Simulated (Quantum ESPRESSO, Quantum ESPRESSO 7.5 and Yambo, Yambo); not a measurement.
## A GW chain in Yambo: BP (honeycomb monolayer)

Wanted: ground state, empty states, screening and self-energy for BP (honeycomb monolayer).

Method: PBE and many-body steps on it, plane waves, in Quantum ESPRESSO 7.5 and Yambo 5.3.0.

**1. Set-up**

The cell holds 2 atoms: 1 B and 1 P. Its edges and angles: a = 3.213 Å, b = 3.213 Å, c = 14.000 Å, α = 90.0°, β = 90.0°, γ = 120.0°. Vacuum lies along c.

The structure was relaxed with PBE. The runs that relaxed it are not among those shown.

**2. Ground state**

This step: Quantum ESPRESSO 7.5; DFT, PBE, plane waves, norm-conserving pseudopotentials.

The ground-state density comes first.

pw.in reads:

```
&control
  calculation = 'scf'
  prefix = 'x'
  outdir = 'o'
  pseudo_dir = 'pseudo'
/
&system
  ibrav = 0
  nat = 2
  ntyp = 2
  ecutwfc = 68.0
  nbnd = 9
  force_symmorphic = .true.
/
&electrons
  conv_thr = 1e-10
  electron_maxstep = 80
  mixing_beta = 0.5
/
ATOMIC_SPECIES
  B 10.81 B.upf
  P 30.974 P.upf
CELL_PARAMETERS angstrom
  3.2130030630 -0.0000000003 0.0000000000
  -1.6065015313 2.7825422751 0.0000000000
  0.0000000000 0.0000000000 14.0000000000
ATOMIC_POSITIONS crystal
  B 0.3333333333 0.6666666667 0.5000000000
  P 0.6666666667 0.3333333333 0.5000000000
K_POINTS automatic
  12 12 1 0 0 0
```

The run is started by

```sh
$ OMP_NUM_THREADS=1 mpirun -n 8 pw.x -nk 8 -in pw.in > pw.out
```

Log:

```text
Program PWSCF v.7.5 starts

     This program is part of the open-source Quantum ESPRESSO suite
     for quantum simulation of materials; please cite
         "P. Giannozzi et al., J. Phys.:Condens. Matter 21 395502 (2009);
         "P. Giannozzi et al., J. Phys.:Condens. Matter 29 465901 (2017);
         "P. Giannozzi et al., J. Chem. Phys. 152 154105 (2020);
     in publications or presentations arising from this work. More details at
     Message from routine setup:
     using ibrav=0 with symmetry is DISCOURAGED, use correct ibrav instead

     G-vector sticks info

     bravais-lattice index     =            0
     lattice parameter (alat)  =       6.0717  a.u.
     unit-cell volume          =     844.6515 (a.u.)^3
     number of atoms/cell      =            2
     number of atomic types    =            2
     number of electrons       =         8.00
     number of Kohn-Sham states=            9
     kinetic-energy cutoff     =      68.0000  Ry
     charge density cutoff     =     272.0000  Ry
     scf convergence threshold =      1.0E-10
     mixing beta               =       0.5000
     number of iterations used =            8  plain     mixing
     Exchange-correlation= PBE
                           (   1   4   3   4   0   0   0)

     celldm(1)=   6.071696  celldm(2)=   0.000000  celldm(3)=   0.000000
     celldm(4)=   0.000000  celldm(5)=   0.000000  celldm(6)=   0.000000

     crystal axes: (cart. coord. in units of alat)
               a(1) = (   1.000000  -0.000000   0.000000 )
               a(2) = (  -0.500000   0.866025   0.000000 )
               a(3) = (   0.000000   0.000000   4.357294 )

     reciprocal axes: (cart. coord. in units 2 pi/alat)
               b(1) = (  1.000000  0.577350 -0.000000 )
               b(2) = (  0.000000  1.154701 -0.000000 )
               b(3) = ( -0.000000 -0.000000  0.229500 )
     Pseudo is Norm-conserving + core correction, Zval =  3.0
     Generated using ONCVPSP code by D. R. Hamann
     Using radial grid of 1534 points,  4 beta functions with:
     Pseudo is Norm-conserving + core correction, Zval =  5.0
     Generated using ONCVPSP code by D. R. Hamann
     Using radial grid of 1298 points,  6 beta functions with:
     B                 3.00    10.81000     B ( 1.00)
     P                 5.00    30.97400     P ( 1.00)

     12 Sym. Ops. (no inversion) found

   Cartesian axes

     site n.     atom                  positions (alat units)
         1        B      tau(   1) = (  -0.0000000   0.5773503   2.1786472  )
         2        P      tau(   2) = (   0.5000000   0.2886751   2.1786472  )

     number of k points=    19
                       cart. coord. in units 2pi/alat
        k(    1) = (   0.0000000   0.0000000   0.0000000), wk =   0.0138889
        k(    2) = (   0.0000000   0.0962250   0.0000000), wk =   0.0833333
        k(    3) = (   0.0000000   0.1924501   0.0000000), wk =   0.0833333
        k(    4) = (   0.0000000   0.2886751   0.0000000), wk =   0.0833333
        k(    5) = (   0.0000000   0.3849002   0.0000000), wk =   0.0833333
        k(    6) = (   0.0000000   0.4811252   0.0000000), wk =   0.0833333
        k(    7) = (  -0.0000000  -0.5773503   0.0000000), wk =   0.0416667
        k(    8) = (   0.0833333   0.1443376   0.0000000), wk =   0.0833333
        k(    9) = (   0.0833333   0.2405626   0.0000000), wk =   0.1666667
        k(   10) = (   0.0833333   0.3367877   0.0000000), wk =   0.1666667
     [... 7 further rows ...]
        k(   18) = (   0.2500000   0.5292377   0.0000000), wk =   0.1666667
        k(   19) = (   0.3333333   0.5773503   0.0000000), wk =   0.0277778

     Dense  grid:    63979 G-vectors     FFT dimensions: (  32,  32, 144)

     Initial potential from superposition of free atoms

     starting charge       7.9996, renormalised to       8.0000
     Starting wfcs are    8 randomized atomic wfcs +    1 random wfcs

     per-process dynamical memory:    39.9 Mb

     Self-consistent Calculation

     iteration #  1     ecut=    68.00 Ry     beta= 0.50

     total energy              =     -19.70778570 Ry
     estimated scf accuracy    <       0.17781903 Ry

     iteration #  2     ecut=    68.00 Ry     beta= 0.50

     total energy              =     -19.73554002 Ry
     estimated scf accuracy    <       0.01863508 Ry

     iteration #  3     ecut=    68.00 Ry     beta= 0.50

     total energy              =     -19.73736922 Ry
     estimated scf accuracy    <       0.00227219 Ry

     iteration #  4     ecut=    68.00 Ry     beta= 0.50

     total energy              =     -19.73756319 Ry
     estimated scf accuracy    <       0.00012098 Ry

     iteration #  5     ecut=    68.00 Ry     beta= 0.50

     total energy              =     -19.73758001 Ry
     estimated scf accuracy    <       0.00001412 Ry

     iteration #  6     ecut=    68.00 Ry     beta= 0.50

     total energy              =     -19.73758207 Ry
     estimated scf accuracy    <       0.00000021 Ry

     iteration #  7     ecut=    68.00 Ry     beta= 0.50

     total energy              =     -19.73758229 Ry
     estimated scf accuracy    <       0.00000023 Ry

     iteration #  8     ecut=    68.00 Ry     beta= 0.50

     total energy              =     -19.73758229 Ry
     estimated scf accuracy    <       0.00000002 Ry

     iteration #  9     ecut=    68.00 Ry     beta= 0.50

     total energy              =     -19.73758230 Ry
     estimated scf accuracy    <          3.8E-10 Ry

     iteration # 10     ecut=    68.00 Ry     beta= 0.50

     total energy              =     -19.73758230 Ry
     estimated scf accuracy    <          4.6E-10 Ry

     iteration # 11     ecut=    68.00 Ry     beta= 0.50

     End of self-consistent calculation

          k = 0.0000 0.0000 0.0000 (  7899 PWs)   bands (ev):

   -16.1762  -6.6286  -4.1564  -4.1564   1.2673   2.1654   2.1654   2.5843
     2.9239

          k = 0.0000 0.0962 0.0000 (  7931 PWs)   bands (ev):

   -16.0707  -6.5141  -4.6920  -4.3601   1.3847   1.9743   2.5935   2.7150
     3.1795

          k = 0.0000 0.1925 0.0000 (  7968 PWs)   bands (ev):

   -15.7574  -6.1733  -5.9529  -4.8311   1.4594   1.8674   3.1026   3.6206
     3.7322

          k = 0.0000 0.2887 0.0000 (  8002 PWs)   bands (ev):

     [... further k-points ...]

     highest occupied, lowest unoccupied level (ev):    -2.4907   -1.5921

!    total energy              =     -19.73758230 Ry
     estimated scf accuracy    <          3.0E-12 Ry

     The total energy is the sum of the following terms:
     one-electron contribution =     -77.39191028 Ry
     hartree contribution      =      39.83619387 Ry
     xc contribution           =      -6.50500452 Ry
     ewald contribution        =      24.32313863 Ry

     convergence has been achieved in  11 iterations

     XML data file, charge density, pseudopotentials, collected wavefunctions

=------------------------------------------------------------------------------=
   JOB DONE.
=------------------------------------------------------------------------------=
```

Run time: 5.3 s. Hardware: 8 MPI ranks of Arm Neoverse V1, shared host; peak memory 0.63 GiB.

This step gave:

```
total energy               : -268.5435 eV
gap                        : 0.8986 eV
k of the valence top       : 0.3333, 0.3333, 0
k of the conduction bottom : 0.3333, 0.3333, 0
least direct gap           : 0.8986 eV
```

The gap is direct, at (0.333, 0.333, 0.000).

**3. Bands along the symmetry lines**

The cheap functional maps the bands first; the places of the edges decide which points the dearer methods must see.

pw.in reads:

```
&control
  calculation = 'bands'
  prefix = 'x'
  outdir = 'o'
  pseudo_dir = 'pseudo'
/
&system
  ibrav = 0
  nat = 2
  ntyp = 2
  ecutwfc = 68.0
  nbnd = 10
  force_symmorphic = .true.
/
&electrons
  conv_thr = 1e-9
  electron_maxstep = 80
  diago_full_acc = .true.
  diago_thr_init = 5e-6
/
ATOMIC_SPECIES
  B 10.81 B.upf
  P 30.974 P.upf
CELL_PARAMETERS angstrom
  3.2130030630 -0.0000000003 0.0000000000
  -1.6065015313 2.7825422751 0.0000000000
  0.0000000000 0.0000000000 14.0000000000
ATOMIC_POSITIONS crystal
  B 0.3333333333 0.6666666667 0.5000000000
  P 0.6666666667 0.3333333333 0.5000000000
K_POINTS crystal
  25
  0.00000000 0.00000000 0.00000000 1
  0.06250000 0.00000000 0.00000000 1
  0.12500000 0.00000000 0.00000000 1
  0.18750000 0.00000000 0.00000000 1
  0.25000000 0.00000000 0.00000000 1
  0.31250000 0.00000000 0.00000000 1
  0.37500000 0.00000000 0.00000000 1
  0.43750000 0.00000000 0.00000000 1
  0.50000000 0.00000000 0.00000000 1
  0.47916667 0.04166667 0.00000000 1
  0.45833333 0.08333333 0.00000000 1
  0.43750000 0.12500000 0.00000000 1
  0.41666666 0.16666666 0.00000000 1
  0.39583333 0.20833333 0.00000000 1
  0.37500000 0.25000000 0.00000000 1
  0.35416666 0.29166666 0.00000000 1
  0.33333333 0.33333333 0.00000000 1
  0.29166666 0.29166666 0.00000000 1
  0.25000000 0.25000000 0.00000000 1
  0.20833333 0.20833333 0.00000000 1
  0.16666666 0.16666666 0.00000000 1
  0.12500000 0.12500000 0.00000000 1
  0.08333333 0.08333333 0.00000000 1
  0.04166667 0.04166667 0.00000000 1
  0.00000000 0.00000000 0.00000000 1
```

Log:

```text
[banner, memory and clock lines left out]
Program PWSCF v.7.5 starts

     Atomic positions and unit cell read from directory:
     o/x.save/

     Message from routine setup:
     using ibrav=0 with symmetry is DISCOURAGED, use correct ibrav instead

     G-vector sticks info

     bravais-lattice index     =            0
     lattice parameter (alat)  =       6.0717  a.u.
     unit-cell volume          =     844.6515 (a.u.)^3
     number of atoms/cell      =            2
     number of atomic types    =            2
     number of electrons       =         8.00
     number of Kohn-Sham states=           10
     kinetic-energy cutoff     =      68.0000  Ry
     charge density cutoff     =     272.0000  Ry
     Exchange-correlation= PBE
                           (   1   4   3   4   0   0   0)

     celldm(1)=   6.071696  celldm(2)=   0.000000  celldm(3)=   0.000000
     celldm(4)=   0.000000  celldm(5)=   0.000000  celldm(6)=   0.000000

     crystal axes: (cart. coord. in units of alat)
               a(1) = (   1.000000  -0.000000   0.000000 )
               a(2) = (  -0.500000   0.866025   0.000000 )
               a(3) = (   0.000000   0.000000   4.357294 )

     reciprocal axes: (cart. coord. in units 2 pi/alat)
               b(1) = (  1.000000  0.577350 -0.000000 )
               b(2) = (  0.000000  1.154701 -0.000000 )
               b(3) = ( -0.000000 -0.000000  0.229500 )
     Pseudo is Norm-conserving + core correction, Zval =  3.0
     Generated using ONCVPSP code by D. R. Hamann
     Using radial grid of 1534 points,  4 beta functions with:
     Pseudo is Norm-conserving + core correction, Zval =  5.0
     Generated using ONCVPSP code by D. R. Hamann
     Using radial grid of 1298 points,  6 beta functions with:
     B                 3.00    10.81000     B ( 1.00)
     P                 5.00    30.97400     P ( 1.00)

     12 Sym. Ops. (no inversion) found

   Cartesian axes

     site n.     atom                  positions (alat units)
         1        B      tau(   1) = (  -0.0000000   0.5773503   2.1786472  )
         2        P      tau(   2) = (   0.5000000   0.2886751   2.1786472  )

     number of k points=    25
                       cart. coord. in units 2pi/alat
        k(    1) = (   0.0000000   0.0000000   0.0000000), wk =   0.0800000
        k(    2) = (   0.0625000   0.0360844   0.0000000), wk =   0.0800000
        k(    3) = (   0.1250000   0.0721688   0.0000000), wk =   0.0800000
[...]
[... 13 further rows ...]
        k(   24) = (   0.0416667   0.0721688   0.0000000), wk =   0.0800000
        k(   25) = (   0.0000000   0.0000000   0.0000000), wk =   0.0800000

     Dense  grid:    63979 G-vectors     FFT dimensions: (  32,  32, 144)

     The potential is recalculated from file :
     o/x.save/charge-density

     Starting wfcs are    8 randomized atomic wfcs +    2 random wfcs

     Band Structure Calculation

     End of band structure calculation

          k = 0.0000 0.0000 0.0000 (  7899 PWs)   bands (ev):

   -16.1761  -6.6286  -4.1563  -4.1563   1.2673   2.1654   2.1654   2.5843
     2.9240   3.3344

          k = 0.0625 0.0361 0.0000 (  7929 PWs)   bands (ev):

   -16.1168  -6.5641  -4.4677  -4.2747   1.3347   2.0484   2.4101   2.6579
     3.0911   3.5636

          k = 0.1250 0.0722 0.0000 (  7946 PWs)   bands (ev):

   -15.9396  -6.3716  -5.2670  -4.5775   1.5000   1.8246   2.8776   3.0903
     3.3767   4.2768

[...]
k = 0.0417 0.0722 0.0000 (  7928 PWs)   bands (ev):

   -16.0970  -6.5426  -4.5590  -4.3194   1.3570   2.0476   2.4463   2.6823
     3.1352   3.6531

          k = 0.0000 0.0000 0.0000 (  7899 PWs)   bands (ev):

   -16.1761  -6.6286  -4.1563  -4.1563   1.2673   2.1654   2.1654   2.5843
     2.9240   3.3343

     XML data file, pseudopotentials, collected wavefunctions
```

It took 3.4 s on 8 MPI ranks; peak memory 0.55 GiB.

Numbers from this step:

| Property | Result |
| --- | --- |
| gap | 0.8986 eV |
| k of the valence top | 0.3333, 0.3333, 0 |
| k of the conduction bottom | 0.3333, 0.3333, 0 |
| least direct gap | 0.8986 eV |

The gap is 0.899 eV, as in the run before at this level.

Electronic bands along the path, in eV, zero at the top of the highest filled band; v1 is the highest filled band, c1 the lowest empty one:

| point | v4 | v3 | v2 | v1 | c1 | c2 | c3 | c4 |
| --- | --- | --- | --- | --- | --- | --- | --- | --- |
| Γ | -13.69 | -4.14 | -1.67 | -1.67 | 3.76 | 4.66 | 4.66 | 5.08 |
| halfway | -12.76 | -4.97 | -3.13 | -2.86 | 3.54 | 4.96 | 5.12 | 6.26 |
| M | -10.90 | -8.32 | -3.65 | -1.05 | 1.48 | 2.84 | 7.84 | 8.78 |
| halfway | -10.66 | -8.12 | -5.00 | -0.71 | 1.39 | 4.83 | 7.55 | 8.05 |
| K | -10.26 | -7.91 | -6.26 | 0.00 | 0.90 | 6.40 | 7.27 | 8.46 |
| halfway | -12.46 | -5.29 | -3.79 | -2.80 | 4.55 | 4.83 | 5.39 | 6.45 |
| Γ | -13.69 | -4.14 | -1.67 | -1.67 | 3.76 | 4.66 | 4.66 | 5.08 |

The electronic bands as a text plot (rows in eV, shown from -8.0 to 5.4 only):

```
    5.1 |++++++   +++                            ++++++      ++++
    4.6 |+++++++++                 +                +++++++++++++
    4.0 |+++++++++   ++          ++                       +++++++
    3.5 |         +++++         +                +++
    2.9 |              +++++++++
    2.3 |                                     +++
    1.8 |                 ++
    1.2 |                   +++++++++++++  +++
    0.7 |                                ++
    0.1 |                              ****
   -0.5 |                          ****    ***
   -1.0 |                   *******           ***
   -1.6 |****             **                                 ****
   -2.1 | *****        ***                       ***      ******
   -2.7 |    **********                             ***
   -3.2 |         ********                             ******
   -3.8 | ********        *******                   ***   ******
   -4.4 |*                       **              ***   ***      *
   -4.9 |         ***              *
   -5.5 |                           **        ***   ***
   -6.0 |            **               ********
   -6.6 |                                        ***
   -7.2 |              ***                    ***
   -7.7 |                 **          ********
         Γ                   M           K                      Γ
```

**4. Empty states on the mesh, 6×6×1 mesh, 62 bands**

The sums over transitions need many empty states on a uniform mesh; this step solves for them.

pw.in reads:

```
&control
  calculation = 'nscf'
  prefix = 'x'
  outdir = 'o'
  pseudo_dir = 'pseudo'
/
&system
  ibrav = 0
  nat = 2
  ntyp = 2
  ecutwfc = 68.0
  nbnd = 62
  force_symmorphic = .true.
/
&electrons
  conv_thr = 1e-9
  electron_maxstep = 80
  diago_full_acc = .true.
  diago_thr_init = 5e-6
/
ATOMIC_SPECIES
  B 10.81 B.upf
  P 30.974 P.upf
CELL_PARAMETERS angstrom
  3.2130030630 -0.0000000003 0.0000000000
  -1.6065015313 2.7825422751 0.0000000000
  0.0000000000 0.0000000000 14.0000000000
ATOMIC_POSITIONS crystal
  B 0.3333333333 0.6666666667 0.5000000000
  P 0.6666666667 0.3333333333 0.5000000000
K_POINTS automatic
  6 6 1 0 0 0
```

The run is started by

```sh
$ OMP_NUM_THREADS=1 mpirun -n 8 pw.x -nk 4 -in pw.in > pw.out
```

Log:

```text
[banner, memory and clock lines left out]
Program PWSCF v.7.5 starts

     Atomic positions and unit cell read from directory:
     o/x.save/

     Message from routine setup:
     using ibrav=0 with symmetry is DISCOURAGED, use correct ibrav instead

     bravais-lattice index     =            0
     lattice parameter (alat)  =       6.0717  a.u.
     unit-cell volume          =     844.6515 (a.u.)^3
     number of atoms/cell      =            2
     number of atomic types    =            2
     number of electrons       =         8.00
     number of Kohn-Sham states=           62
     kinetic-energy cutoff     =      68.0000  Ry
     charge density cutoff     =     272.0000  Ry
     Exchange-correlation= PBE
                           (   1   4   3   4   0   0   0)

     celldm(1)=   6.071696  celldm(2)=   0.000000  celldm(3)=   0.000000
     celldm(4)=   0.000000  celldm(5)=   0.000000  celldm(6)=   0.000000

     crystal axes: (cart. coord. in units of alat)
               a(1) = (   1.000000  -0.000000   0.000000 )
               a(2) = (  -0.500000   0.866025   0.000000 )
               a(3) = (   0.000000   0.000000   4.357294 )

     reciprocal axes: (cart. coord. in units 2 pi/alat)
               b(1) = (  1.000000  0.577350 -0.000000 )
               b(2) = (  0.000000  1.154701 -0.000000 )
               b(3) = ( -0.000000 -0.000000  0.229500 )
     Pseudo is Norm-conserving + core correction, Zval =  3.0
     Generated using ONCVPSP code by D. R. Hamann
     Using radial grid of 1534 points,  4 beta functions with:
     Pseudo is Norm-conserving + core correction, Zval =  5.0
     Generated using ONCVPSP code by D. R. Hamann
     Using radial grid of 1298 points,  6 beta functions with:
     B                 3.00    10.81000     B ( 1.00)
     P                 5.00    30.97400     P ( 1.00)

     12 Sym. Ops. (no inversion) found

   Cartesian axes

     site n.     atom                  positions (alat units)
         1        B      tau(   1) = (  -0.0000000   0.5773503   2.1786472  )
         2        P      tau(   2) = (   0.5000000   0.2886751   2.1786472  )

     number of k points=     7
                       cart. coord. in units 2pi/alat
        k(    1) = (   0.0000000   0.0000000   0.0000000), wk =   0.0555556
        k(    2) = (   0.0000000   0.1924501   0.0000000), wk =   0.3333333
        k(    3) = (   0.0000000   0.3849002   0.0000000), wk =   0.3333333
        k(    4) = (  -0.0000000  -0.5773503   0.0000000), wk =   0.1666667
        k(    5) = (   0.1666667   0.2886751   0.0000000), wk =   0.3333333
        k(    6) = (   0.1666667   0.4811252   0.0000000), wk =   0.6666667
        k(    7) = (   0.3333333   0.5773503   0.0000000), wk =   0.1111111

     Dense  grid:    63979 G-vectors     FFT dimensions: (  32,  32, 144)

     The potential is recalculated from file :
     o/x.save/charge-density

     Starting wfcs are    8 randomized atomic wfcs +   54 random wfcs

     Band Structure Calculation

     End of band structure calculation

          k = 0.0000 0.0000 0.0000 (  7899 PWs)   bands (ev):

   -16.1761  -6.6286  -4.1563  -4.1563   1.2673   2.1654   2.1654   2.5843
     2.9239   3.3343   5.5480   6.1197   6.2316  10.2748  10.2750  11.0851
    11.0851  11.1306  15.9254  16.6379  16.6379  17.3054  18.5727  20.0272
[...]
27.3608  28.9777  29.3902  29.3903  29.9667  30.0258

          k = 0.0000 0.1925 0.0000 (  7968 PWs)   bands (ev):

[...]
29.1087  29.1259  29.3009  29.4917  29.7704  30.4846

          k = 0.0000 0.3849 0.0000 (  7982 PWs)   bands (ev):

[...]
23.1323  25.0372  25.7137  25.8093  25.8853  25.9201  26.7398  27.6152
    27.6415  28.9731  29.1789  29.3134  30.6230  30.8554  31.0283  31.0326
    31.6431  31.7525  31.8995  32.0926  32.9644  33.3525

          k =-0.0000-0.5774 0.0000 (  8014 PWs)   bands (ev):

     [... further k-points ...]

     highest occupied, lowest unoccupied level (ev):    -2.4907   -1.5921

     XML data file, pseudopotentials, collected wavefunctions
```

It took 4.2 s on 8 MPI ranks; peak memory 0.56 GiB.

Numbers from this step:

* gap: 0.8986 eV
* k of the valence top: 0.3333, 0.3333, 0
* k of the conduction bottom: 0.3333, 0.3333, 0
* least direct gap: 0.8986 eV
* k points computed: 7
* lowest point of the top converged band, above the valence top: 32.52 eV

On this mesh the gap is 0.899 eV.

[end of part 1 of 2]

[Paths, hosts, dates, memory and timing lines, banners, echoed tables and standing remarks are left out of the program output.]

[Logs are printed without paths, hosts, clocks, repeated set-up lines and the standing remarks that a program may print on its own settings, such as how far it seeks lower states.]

[Runs of the session that timed out or met a known fault of the program may be left out.]

[Hosts, paths, dates, database ids (printed as entryN), source tags and the programs' standing remarks are cut or masked in the printed files.]
